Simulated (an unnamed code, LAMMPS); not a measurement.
# Glassy 75SrO-25TiO2 (mol %) (63 atoms): cost and accuracy of settings, part 2 of 3

One fixed geometry of glassy 75SrO-25TiO2 (mol %) (63 atoms) is solved on a ladder of settings. A setting counts as converged where the r.m.s. difference of forces stays under 1 % of the r.m.s. force.

unnamed code; Kohn-Sham DFT, PBE, PAW (set soft_2), plane waves.

The cell: 21 Sr, 7 Ti and 35 O. The quench rate of 25 K/ps far exceeds what a furnace or splat quench reaches. The network of bonds at the start is that of the classical potential that made the cell. Only the Γ point is sampled in the main run, in a cell whose shortest periodic width is 10 Å.

So far. Step 4 (Functional revPBE): Forces differ from the reference by 37 meV/Å r.m.s., 4.8 % of their size; the pressure by +2.4 GPa and the gap by +0.11 eV.

## Step 5: Support functions medium

The cell is solved in localised support functions. Besides, the program derives a nominal cutoff of 464 eV for this run, against the reference's 420.

This step: Kohn-Sham DFT, PBE, PAW (set soft_2), localised support functions (medium) (unnamed code).

Input file input.yaml:

```yaml
crystal:
  lattice:
    - [9.9912, 0.0, 0.0]
    - [0.0, 9.9912, 0.0]
    - [0.0, 0.0, 9.9912]
  atoms:
    [... the 63 atom lines of step 3 ...]
kpoints:
  mp_grid: { grid: [1, 1, 1] }
hamiltonian:
  xc: pbe
scf:
  occupations: { method: fixed }
  eigensolver: { kind: { support_functions: { accuracy: medium } } }
  max_iter: 150
output:
  forces: true
  stress: true
  populations: true
  dos:
    method: { smearing: { sigma: 0.1 } }
    de: 0.1
    projected: { site_lists: { O: [O], Sr: [Sr], Ti: [Ti] } }
  eigenvalues: true
```

Command:

```sh
dft run input.yaml --threads 4 --pin off --max-ram 8192MiB --backend cpu --events-out ev --progress --plain --runs-dir out
```

Numbers of over 12 decimals in the logs are rounded to 6 here.

The program printed:

```text
Warning: scf.eigensolver.kind.support_functions: disabling space-group detection — the functions' gradient is summed over unrotated k-points, so no spatial operation reduces the k-mesh or symmetrises the density; time reversal is kept, so that k and −k are solved as one point where they differ and the mesh holds both, and exact exchange and, on two spinor components, a DFT+U term hold to it where the run has them: [...]
Warning: basis.ecutwfc = 464 eV, auto-derived: no grid that the accuracy of the support functions lays serves the files at the lower one that their records recommend; a deck with other species or settings can derive another value
settings of this run that can trade accuracy for cost: scf.eigensolver.kind.support_functions [...]
[...]
Crystal: 63 atoms, lattice volume = 997.362 Å³
Basis set: ecut = 464 eV, 22647 PW (Γ), exchange–correlation on 150×150×150 points (8 copies of the dense FFT grid, shifted against one another)
Bands: 303, of which v1, the nominal top of the filled ones, is band 252 counted from 1 (251 counted from 0)
Symmetry: 1 space group operations
k-points: 1
[...]
SCF iter   1: F=—  HF=-111844.595578 eV  |F-HF|=—  |Δ(HF+E_count)|=         —  Δρ=4.84e-2  dr2=5.63e1  ethr=1.00e-1
[...]
SCF iter  15: F=—  HF=-111870.233479 eV  |F-HF|=—  |Δ(HF+E_count)|=   1.01e-3  Δρ=1.76e-5  dr2=3.55e-6  ethr=1.84e-9  κ⁻¹=2.4e-4(r=7)
SCF iter  16: F=-111870.234277 eV  HF=-111870.234277 eV  |F-HF|=2.53e-7  |Δ(HF+E_count)|=   7.99e-4  Δρ=7.79e-6  dr2=7.19e-7  ethr=7.04e-10
SCF 1 converged in 16 iterations: F = -111870.251305 eV  dr2 = 7.19e-7
[...]
output.dos: on the support functions the solved levels are converged up to 4.496 eV from the Fermi level, so that the curves end at 3.854 eV, below the run's highest bands: a larger scf.n_extra_bands or scf.max_iter (beside forces or a stress its default or more) can extend them
SCF converged after 16 iterations
Stability not checked: this state was not tested for a lower state beside it, because the mixer in use, unlike msr1, does not test its closes by its own steps (another_mixer; see scf.mixing.algorithm and scf.lower_state_search)
Free energy (F): -111870.251305 eV
[...]
Internal energy: -111870.251305 eV  (E = F + TS)
E sigma→0 (E₀):  -111870.251305 eV
Fermi energy:    8.050241 eV
[...]
Σ components = -111870.251305   (vs F -111870.251305, Δ=0.00e0)
--- Forces (eV/Å), atoms counted from 1 ---
  atom   1  Sr     0.09275070     0.13544324     0.63889974
  atom   2  Sr    -0.57324541     0.46068905     0.16204714
  atom   3  Sr     0.91057763    -0.38300098    -0.30556253
  atom   4  Sr    -0.48604022    -0.58693959     0.92931867
[...]
atom  63  O     -0.17951093    -0.28279817     0.23085394
  max |Σ_I F_I| component: 1.85e-3 eV/Å
--- Stress (GPa, compression-positive) ---
       -1.082149       1.032104      -0.262784
        1.032105       0.348955      -0.999395
       -0.262783      -0.999395      -0.655456
  P = ⅓ Tr σ = -0.4629 GPa (-4.629 kbar)
--- Band table (eV) ---
[...]
--- Löwdin populations: 63 sites ---
  site symbol       q [e]
     0     Sr      8.3131
     1     Sr      8.2992
     2     Sr      8.3169
[...]
62      O      7.3350
  spilling = 0.014029 (of n_electrons = 504.000000)
[...]
```

It took 5 min on 4 threads of Arm Neoverse V2, shared host; peak memory 2.9 GiB; 13 min of CPU time.

The program notes that the band table was not solved further than the SCF left it and it switched symmetry off.

Keys that differ from the reference: support_functions.accuracy = "medium" and scf.max_iter = 150.

Forces differ from the reference by 0.95 meV/Å r.m.s., 0.12 % of their size, well within a tolerance of 1 %; the energy by -4.1 meV/atom. It took 5 min and 16 cycles; the reference's time can't be set against it, since the two runs asked for unlike analyses.

## Step 6: K-mesh 2×2×2

A denser mesh tests the sampling of the Brillouin zone.

This step: Kohn-Sham DFT, PBE, PAW (set soft_2), plane waves (unnamed code).

input.yaml, the sections that differ from step 5:

```yaml
kpoints:
  mp_grid: { grid: [2, 2, 2] }
scf:
  occupations: { method: fixed }
# crystal, hamiltonian, output: as in step 5
```

The program printed:

```text
[...]
Crystal: 63 atoms, lattice volume = 997.362 Å³
Basis set: ecut = 420 eV, 19549 PW (Γ), exchange–correlation on 144×144×144 points (8 copies of the dense FFT grid, shifted against one another)
Bands: 315, of which v1, the nominal top of the filled ones, is band 252 counted from 1 (251 counted from 0)
Symmetry: 1 space group operations
[...]
k-points: 8
[...]
SCF iter   1: F=—  HF=-111870.176384 eV  |F-HF|=—  |Δ(HF+E_count)|=         —  Δρ=2.35e-3  dr2=6.00e-2  ethr=1.77e-3  ⟨swp⟩=5.5  Hψ=9984  notcnv=0  defer=468
[...]
SCF iter  10: F=—  HF=-111870.184942 eV  |F-HF|=—  |Δ(HF+E_count)|=   2.15e-7  Δρ=3.14e-6  dr2=1.25e-7  ethr=9.35e-11  ⟨swp⟩=2.0  Hψ=3323  notcnv=0  defer=457
SCF iter  11: F=-111870.184942 eV  HF=-111870.184942 eV  |F-HF|=8.85e-9  |Δ(HF+E_count)|=   3.06e-8  Δρ=1.33e-6  dr2=2.15e-8  ethr=1.98e-11  ⟨swp⟩=16.9  Hψ=15856  notcnv=0
SCF 1 converged in 11 iterations: F = -111870.184942 eV  dr2 = 2.15e-8
[...]
SCF converged after 11 iterations
Free energy (F): -111870.184942 eV
[...]
Internal energy: -111870.184942 eV  (E = F + TS)
E sigma→0 (E₀):  -111870.184942 eV
Fermi energy:    8.076211 eV
[...]
Σ components = -111870.184942   (vs F -111870.184942, Δ=0.00e0)
--- Forces (eV/Å), atoms counted from 1 ---
  atom   1  Sr     0.08887587     0.14775840     0.62548615
  atom   2  Sr    -0.56563862     0.45856874     0.15965675
  atom   3  Sr     0.89144828    -0.38205998    -0.30623223
  atom   4  Sr    -0.47491857    -0.59875273     0.93620042
[...]
atom  63  O     -0.16654388    -0.29203591     0.23361108
  max |Σ_I F_I| component: 1.60e-5 eV/Å
--- Stress (GPa, compression-positive) ---
       -1.048360       1.036370      -0.262149
        1.036370       0.285780      -0.999354
       -0.262149      -0.999354      -0.578284
  P = ⅓ Tr σ = -0.4470 GPa (-4.470 kbar)
--- Band table (eV; the first three rows and the last of 8) ---
[...]
--- Löwdin populations: 63 sites ---
  site symbol       q [e]
     0     Sr      8.3116
     1     Sr      8.2979
     2     Sr      8.3193
[...]
62      O      7.3349
  spilling = 0.013922 (of n_electrons = 504.000000)
```

It took 2.5 min on 4 threads; peak memory 6.3 GiB; 7.8 min of CPU time.

Forces differ from the reference by 17 meV/Å r.m.s., 2.2 % of their size, over a tolerance of 1 %; the energy by -3.0 meV/atom and the gap by -0.029 eV. This is the tighter run, so the reference isn't converged in this setting (nor is this run shown to be).

## Step 7: Cutoff 200 eV

The basis is cut, and this run measures the price in accuracy. It goes from 420 to 200 eV.

input.yaml, the sections that differ from step 6:

```yaml
kpoints:
  mp_grid: { grid: [1, 1, 1] }
output:
  forces: true
  stress: true
  populations: intrinsic
  dos:
    method: { smearing: { sigma: 0.08 } }
    de: 0.1
    projected: { site_lists: { O: [O], Sr: [Sr], Ti: [Ti] } }
  eigenvalues: true
basis:
  ecutwfc: "200 eV"
# crystal, hamiltonian, scf: as in step 6
```

The program printed:

```text
Warning: basis.ecutwfc = 200 eV is below the records' recommended 420 eV, and the density's cutoff is lower with it unless basis.ecutrho_ratio is high enough to keep the records' density cutoff: compare with a run at a higher cutoff
[...]
Crystal: 63 atoms, lattice volume = 997.362 Å³
Basis set: ecut = 200 eV, 6403 PW (Γ), exchange–correlation on 96×96×96 points (8 copies of the dense FFT grid, shifted against one another)
Bands: 315, of which v1, the nominal top of the filled ones, is band 252 counted from 1 (251 counted from 0)
Symmetry: 1 space group operations
[...]
k-points: 1
[...]
SCF iter   1: F=—  HF=-111627.719764 eV  |F-HF|=—  |Δ(HF+E_count)|=         —  Δρ=1.21e-1  dr2=6.83e1  ethr=1.77e-3  ⟨swp⟩=5.0  Hψ=1121  notcnv=0  defer=61
[...]
SCF iter  12: F=-111606.694540 eV  HF=-111606.694540 eV  |F-HF|=7.28e-10  |Δ(HF+E_count)|=   3.18e-8  Δρ=2.52e-6  dr2=6.20e-8  ethr=1.98e-11  ⟨swp⟩=12.0  Hψ=1623  notcnv=0
SCF 1 converged in 12 iterations: F = -111606.694540 eV  dr2 = 6.20e-8
[...]
SCF converged after 12 iterations
Free energy (F): -111606.694540 eV
[...]
Internal energy: -111606.694540 eV  (E = F + TS)
E sigma→0 (E₀):  -111606.694540 eV
Fermi energy:    8.208973 eV
[...]
--- Forces (eV/Å), atoms counted from 1 ---
  atom   1  Sr     0.11993673    -0.08931837     0.59628932
  atom   2  Sr    -0.33550722     0.53321579     0.22125045
  atom   3  Sr     0.97633954    -0.30052488    -0.26470270
  atom   4  Sr    -0.44834242    -0.43138001     0.85502824
  atom   5  Sr    -0.74547285     0.23744028    -0.05534351
  atom   6  Sr     0.04375346     0.59481250    -0.51653585
  atom   7  Sr    -0.85606647    -0.38151518    -0.04654799
  atom   8  Sr     1.54297908     0.97032451    -0.14277891
  atom   9  Sr    -0.93215877     0.22985729    -0.23453549
  atom  10  Sr     0.03120985     0.07967860    -0.04798574
  atom  11  Sr     0.34445484     0.18675312    -0.18844589
  atom  12  Sr    -0.41753031     1.42450910    -0.59318228
  atom  13  Sr     0.52923231    -1.09857746     1.05604693
  atom  14  Sr     0.11952019    -0.74127890     0.54288360
[...]
atom  62  O     -0.09684860     0.16178574     0.09633992
  atom  63  O     -0.02666499    -0.15107346     0.13474543
  max |Σ_I F_I| component: 7.84e-4 eV/Å
--- Stress (GPa, compression-positive) ---
        1.894227       0.986964      -0.417034
        0.986964       5.341228      -0.543536
       -0.417034      -0.543536       2.969740
  P = ⅓ Tr σ = 3.4017 GPa (34.017 kbar)
--- Band table (eV) ---
[...]
--- intrinsic populations: 63 sites ---
  site symbol       q [e]
     0     Sr      8.3098
     1     Sr      8.2943
     2     Sr      8.3112
[...]
62      O      7.6918
  spilling = 0.000000 (of n_electrons = 504.000000)
```

It took 16 s on 4 threads; peak memory 0.61 GiB.

The program notes that the cutoff lies under the one recommended for these potentials.

Forces differ from the reference by 681 meV/Å r.m.s., 89 % of their size, far over a tolerance of 1 %; the energy by +4179 meV/atom, the pressure by +3.9 GPa and the gap by -0.21 eV. The setting is coarser than the default on purpose.

## Step 8: Another setting: scf.convergence.dr2_threshold = 1e-06 and scf.n_extra_bands = 8

Changed here: scf.convergence.dr2_threshold = 1e-06 and scf.n_extra_bands = 8.

input.yaml, the sections that differ from step 7:

```yaml
scf:
  occupations: { method: fixed }
  convergence: { dr2_threshold: 1.0e-06 }
  n_extra_bands: 8
output:
  forces: true
  stress: true
  populations: true
  dos:
    method: { smearing: { sigma: 0.15 } }
    de: 0.1
    projected: { site_lists: { O: [O], Sr: [Sr], Ti: [Ti] } }
  eigenvalues: true
# crystal, kpoints, hamiltonian: as in step 7
# basis: removed
```

The program printed:

```text
Warning: scf.convergence.dr2_threshold = 1e-6 eV is looser than this run's default, which is 1e-7 eV or tighter. The error in the forces grows as the threshold's square root, so leave the key out unless less accurate forces are enough
Warning: output.stress: scf.convergence.dr2_threshold = 1e-6 eV is looser than the 6.3e-9 eV advised for a printed stress (1e-10 eV for each atom of the cell: 63). What an SCF threshold leaves in a stress goes as its square root, and in the free energy as the threshold itself, and one threshold admits the most on a small cell: [...]
[...]
Crystal: 63 atoms, lattice volume = 997.362 Å³
Basis set: ecut = 420 eV, 19549 PW (Γ), exchange–correlation on 144×144×144 points (8 copies of the dense FFT grid, shifted against one another)
Bands: 260, of which v1, the nominal top of the filled ones, is band 252 counted from 1 (251 counted from 0)
Symmetry: 1 space group operations
[...]
k-points: 1
[...]
SCF iter   1: F=—  HF=-111869.987548 eV  |F-HF|=—  |Δ(HF+E_count)|=         —  Δρ=2.57e-3  dr2=7.19e-2  ethr=1.77e-3  ⟨swp⟩=7.0  Hψ=1224  notcnv=0  defer=6
[...]
SCF iter   9: F=-111869.994033 eV  HF=-111869.994033 eV  |F-HF|=8.35e-8  |Δ(HF+E_count)|=   1.62e-6  Δρ=7.84e-6  dr2=7.97e-7  ethr=1.98e-10  ⟨swp⟩=14.0  Hψ=1442  notcnv=0
SCF 1 converged in 9 iterations: F = -111869.994033 eV  dr2 = 7.97e-7
[...]
SCF converged after 9 iterations
Free energy (F): -111869.994033 eV
[...]
Internal energy: -111869.994033 eV  (E = F + TS)
E sigma→0 (E₀):  -111869.994033 eV
Fermi energy:    8.050039 eV
[...]
--- Forces (eV/Å), atoms counted from 1 ---
  atom   1  Sr     0.09238110     0.13481237     0.63914279
  atom   2  Sr    -0.57314426     0.46112651     0.16205683
  atom   3  Sr     0.91107761    -0.38164327    -0.30566887
  atom   4  Sr    -0.48584872    -0.58620470     0.92959180
  atom   5  Sr    -0.63752619     0.20114103    -0.14404027
  atom   6  Sr    -0.05454048     0.81247358    -0.42578009
  atom   7  Sr    -0.87865104    -0.74487431    -0.09490005
  atom   8  Sr     1.58322109     1.01099643    -0.24531369
  atom   9  Sr    -0.62632951     0.22713684    -0.11599340
  atom  10  Sr    -0.04716137    -0.00104473    -0.19747037
  atom  11  Sr     0.29939021     0.12526655    -0.12311662
  atom  12  Sr    -0.67123888     1.32755732    -0.81853204
  atom  13  Sr     0.36988911    -0.90354105     1.03542728
  atom  14  Sr     0.01234330    -0.90282328     0.64980670
[...]
atom  62  O     -0.18944949    -0.04165984     0.21349780
  atom  63  O     -0.17983211    -0.28387694     0.22957794
  max |Σ_I F_I| component: 9.78e-5 eV/Å
--- Stress (GPa, compression-positive) ---
       -1.071466       1.031865      -0.262309
        1.031865       0.360595      -0.999769
       -0.262308      -0.999769      -0.644751
  P = ⅓ Tr σ = -0.4519 GPa (-4.519 kbar)
--- Band table (eV) ---
[...]
--- Löwdin populations: 63 sites ---
  site symbol       q [e]
     0     Sr      8.3131
     1     Sr      8.2992
     2     Sr      8.3169
[...]
62      O      7.3357
  spilling = 0.013997 (of n_electrons = 504.000000)
```

It took 18 s on 4 threads; peak memory 1.2 GiB; 46 s of CPU time.

The program notes that the SCF threshold is loose for forces and the SCF threshold is loose for the stress.

Forces differ from the reference by 0.053 meV/Å r.m.s., 0.007 % of their size, well within a tolerance of 1 %.

## Step 9: The ladder side by side

Each row is set against the plane-wave reference (Kohn-Sham DFT, PBE, PAW (set soft_2), plane waves; r.m.s. force component 0.761 eV/Å). Energies are set beside the reference only for runs with its functional, potentials and electron count. The program adds a Pulay correction for the finite basis to its stress, so pressure follows the cutoff otherwise than in a code without one. Times are for 4 threads of Arm Neoverse V2, shared host. The reference's time includes Bader charges and grids, which some other runs skip.

| run | Δ force, r.m.s. (meV/Å) | share of r.m.s. force (%) | Δ energy (meV/atom) | Δ pressure (GPa) | Δ gap (eV) | cycles | time | host memory (GiB) |
| --- | --- | --- | --- | --- | --- | --- | --- | --- |
| reference | - | - | - | - | - | 11 | 2 min | 1.2 |
| functional revPBE | 36.8 | 4.84 | - | 2.42 | 0.113 | 12 | 26 s | 1.2 |
| support functions medium | 0.948 | 0.125 | -4.08 | -0.0109 | -3.0e-4 | 16 | 5 min | 2.9 |
| k-mesh 2×2×2 | 16.6 | 2.18 | -3.03 | 0.005 | -0.0285 | 11 | 2.5 min | 6.3 |
| cutoff 200 eV | 681 | 89.5 | 4179 | 3.85 | -0.209 | 12 | 16 s | 0.61 |
| scf.convergence.dr2_threshold = 1e-06 and scf.n_extra_bands = 8 | 0.053 | 0.007 | 0 | 1.0e-4 | -1.0e-4 | 9 | 18 s | 1.2 |

[end of part 2 of 3]

[Logs are printed without paths, hosts, clocks, repeated set-up lines and the standing remarks that a program may print on its own settings, such as how far it seeks lower states.]

[Hosts, paths, dates, database ids (printed as entryN), source tags and the programs' standing remarks are cut or masked in the printed files.]
